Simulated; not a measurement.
# I(V) of Ru(0001) / 4.0 Å vacuum / Tc(0001), part 2 of 2

How does Ru(0001) / 4.0 Å vacuum / Tc(0001) conduct as the bias rises, and where does the voltage fall?

unnamed code; plane-wave DFT, PBEsol, PAW files; density and current solved under bias between two reservoirs (Landauer), atoms on ideal sites; PAW set dft+soft_1.

So far: The structure; The bias sweep.

### Step 2. The bias sweep (continued)

Valence density in the ca plane at fractional y = 0.333, with atoms of Ru and Tc within 0.2 Å of it. It is the smooth field of the valence electrons, not physical close to the nuclei.

Values in units of 1e0 e/Å³, 5 rows by 16 columns, each cell a mean:
```
0.4 3.0 2.8 0.4 0.4 1.8 4.0 0.2 0.1 1.8 3.5 0.4 0.5 0.5 4.1 1.1
0.4 5.9 5.6 0.4 0.3 3.5 7.9 0.3 0.1 3.4 5.6 0.5 0.3 0.8 6.6 2.2
0.4 2.9 2.7 0.4 0.5 1.8 3.8 0.2 0.1 1.7 3.3 0.4 0.5 0.5 3.9 1.1
0.7 0.5 0.5 0.8 1.0 0.4 0.5 0.1 0.1 0.3 0.6 0.4 1.3 0.4 0.6 0.4
0.7 0.5 0.5 0.7 1.0 0.4 0.5 0.1 0.1 0.3 0.5 0.4 1.2 0.4 0.6 0.4
```
Columns run along c (16.0 Å, from fractional 0.38 to 0.63 of the cell), rows up along a (2.7 Å). Atoms in or near the plane, at fractional coordinates: Ru at (0.41, 0.67), Ru at (0.48, 0.67), Tc at (0.54, 0.67), Tc at (0.61, 0.67).

ELF in the ca plane at fractional y = 0.333, with atoms of Ru and Tc within 0.2 Å of it. It is the smooth field of the valence electrons, not physical close to the nuclei.

Values, 5 rows by 16 columns, each cell a mean:
```
0.28 0.45 0.44 0.28 0.27 0.39 0.52 0.16 0.11 0.43 0.59 0.31 0.27 0.31 0.64 0.38
0.29 0.51 0.50 0.29 0.29 0.43 0.56 0.18 0.11 0.53 0.54 0.36 0.33 0.38 0.55 0.47
0.28 0.44 0.43 0.28 0.27 0.39 0.51 0.16 0.11 0.42 0.57 0.31 0.28 0.31 0.63 0.37
0.29 0.29 0.28 0.29 0.32 0.27 0.30 0.19 0.16 0.28 0.29 0.27 0.41 0.27 0.30 0.29
0.29 0.28 0.28 0.29 0.32 0.27 0.30 0.19 0.16 0.28 0.29 0.27 0.40 0.27 0.29 0.28
```
Columns run along c (16.0 Å, from fractional 0.38 to 0.63 of the cell), rows up along a (2.7 Å). Atoms in or near the plane, at fractional coordinates: Ru at (0.41, 0.67), Ru at (0.48, 0.67), Tc at (0.54, 0.67), Tc at (0.61, 0.67).

The biased cycles converged, and the potential of a lead differs from one period to the next by at most 99 meV, more than the few hundredths of an eV wanted.

By hand: at 1 V the transmission averages 0.247 per spin between −V/2 and V/2, so I ≈ G0 T V = 7.748×10⁻⁵ S × 0.247 × 1 V = 1.9e-5 A, against 1.9e-5 A from the program's sum.

### Step 3. Slope of the curve

This step: plane-wave DFT, PBEsol, PAW files; density and current solved under bias between two reservoirs (Landauer), differences of the sweep; PAW set dft+soft_1.

dI/dV by differences against bias:

| bias (V) | dI/dV by differences (G0 a cell) |
| --- | --- |
| -0.750 | 0.157 |
| -0.250 | 0.192 |
| 0.250 | 0.214 |
| 0.750 | 0.275 |

Rectification, by row:

| \|V\| (V) | I(+V) / \|I(-V)\| |
| --- | --- |
| 0.5 | 1.115 |
| 1 | 1.403 |

### Step 4. The same junction, with changed settings

A repeat with a deliberate mistake in the input, to see how the program answers it.

This step: plane-wave DFT, PBEsol, PAW files; density and current solved under bias between two reservoirs (Landauer), atoms on ideal sites; changed: output.current_voltage.bias = [].

Input file input.yaml:

```yaml
crystal:
  lattice:
    - [2.7058, 0.0, 0.0]
    - [-1.3529, 2.3432915376, 0.0]
    - [0.0, 0.0, 64.0998489387]
  atoms:
    - { symbol: Ru, position: [0.3333333333, 0.6666666667, 0.1092046255] }
    - { symbol: Ru, position: [0.6666666667, 0.3333333333, 0.1426048603] }
    - { symbol: Ru, position: [0.3333333333, 0.6666666667, 0.176005095] }
    - { symbol: Ru, position: [0.6666666667, 0.3333333333, 0.2094053297] }
    - { symbol: Ru, position: [0.3333333333, 0.6666666667, 0.2428055644] }
    - { symbol: Ru, position: [0.6666666667, 0.3333333333, 0.2762057991] }
    - { symbol: Ru, position: [0.3333333333, 0.6666666667, 0.3096060338] }
    - { symbol: Ru, position: [0.6666666667, 0.3333333333, 0.3430062686] }
    - { symbol: Ru, position: [0.3333333333, 0.6666666667, 0.3764065033] }
    - { symbol: Ru, position: [0.6666666667, 0.3333333333, 0.409806738] }
    - { symbol: Ru, position: [0.3333333333, 0.6666666667, 0.4432069727] }
    - { symbol: Ru, position: [0.6666666667, 0.3333333333, 0.4766072074] }
    - { symbol: Tc, position: [0.6666666667, 0.3333333333, 0.5390098506] }
    - { symbol: Tc, position: [0.3333333333, 0.6666666667, 0.574188403] }
    - { symbol: Tc, position: [0.6666666667, 0.3333333333, 0.6093669554] }
    - { symbol: Tc, position: [0.3333333333, 0.6666666667, 0.6445455078] }
    - { symbol: Tc, position: [0.6666666667, 0.3333333333, 0.6797240601] }
    - { symbol: Tc, position: [0.3333333333, 0.6666666667, 0.7149026125] }
    - { symbol: Tc, position: [0.6666666667, 0.3333333333, 0.7500811649] }
    - { symbol: Tc, position: [0.3333333333, 0.6666666667, 0.7852597173] }
    - { symbol: Tc, position: [0.6666666667, 0.3333333333, 0.8204382697] }
    - { symbol: Tc, position: [0.3333333333, 0.6666666667, 0.8556168221] }
    - { symbol: Tc, position: [0.6666666667, 0.3333333333, 0.8907953745] }
kpoints:
  mp_grid: { grid: [8, 8, 1] }
hamiltonian:
  xc: pbesol
  pseudopotentials: { kind: paw, paw: { Ru: "soft_1/Ru.paw" }, xc_functional: pbe }
scf:
  occupations: { method: fermi_dirac, width: 0.1 }
  max_iter: 80
output:
  current_voltage:
    leads: [[5, 7], [16, 18]]
    bias: []
    kmesh: [18, 18]
    de: 0.036
    electrode_ends: [11, 12]
  write_potential: true
  write_density: true
  volumetric_format: npy
```

Run with:

```sh
$ dft run input.yaml --threads 4 --pin off --max-ram 15360MiB --backend cpu --events-out ev --progress --plain --runs-dir out
```

Numbers of over 12 decimals in the logs are rounded to 6 here.

Output:

```text
Error: invalid value for `output.current_voltage.bias`: must list at least one voltage
```

Elapsed: 0.12 s, on 4 threads of Arm Neoverse V1, shared host; peak memory 0.074 GiB.

The input was rejected at the start.

The program's message: “Error: invalid value for `output.current_voltage.bias`: must list at least one voltage”

The change that led to it: output.current_voltage.bias = [].

### Step 5. Results

| Quantity | Value |
| --- | --- |
| conductance at 0 V | 3.1e14 S/m² |
| current density at -1 V | -2.13e14 A/m² |
| current density at -0.5 V | -1.17e14 A/m² |
| current density at 0.5 V | 1.31e14 A/m² |
| current density at 1 V | 2.99e14 A/m² |
| voltage drop at 1 V | 0.722 V |

In words: The junction passes 3.0e14 A/m² at 1 V and has a conductance of 3.1e14 S/m² at 0 V. With 0.26 G0 per surface cell the junction lies between tunnelling and contact. 72.2 % of the bias falls between the cuts in the two leads at 1 V, the rest at the reservoirs. From 0.5 to 1 V in size, I/V changes by a factor of 1.1 on the positive branch (near linear) and 0.91 on the negative one (near linear). At ±1 V the current is 1.4 times larger when the lower lead has the higher Fermi level, and the half mesh gives the same sense (1.6). The leads' potential fails to repeat by up to 99 meV, more than the few hundredths of an eV wanted. On every other k-point the current differs by up to 25 % (at -0.5 V), so the mesh isn't converged. Tc(0001) is compressed by 1.2 % in plane to fit Ru(0001), at its own atomic volume.

[Logs are printed without paths, hosts, clocks, repeated set-up lines and the standing remarks that a program may print on its own settings, such as how far it seeks lower states.]

[Hosts, paths, dates, database ids (printed as entryN), source tags and the programs' standing remarks are cut or masked in the printed files.]
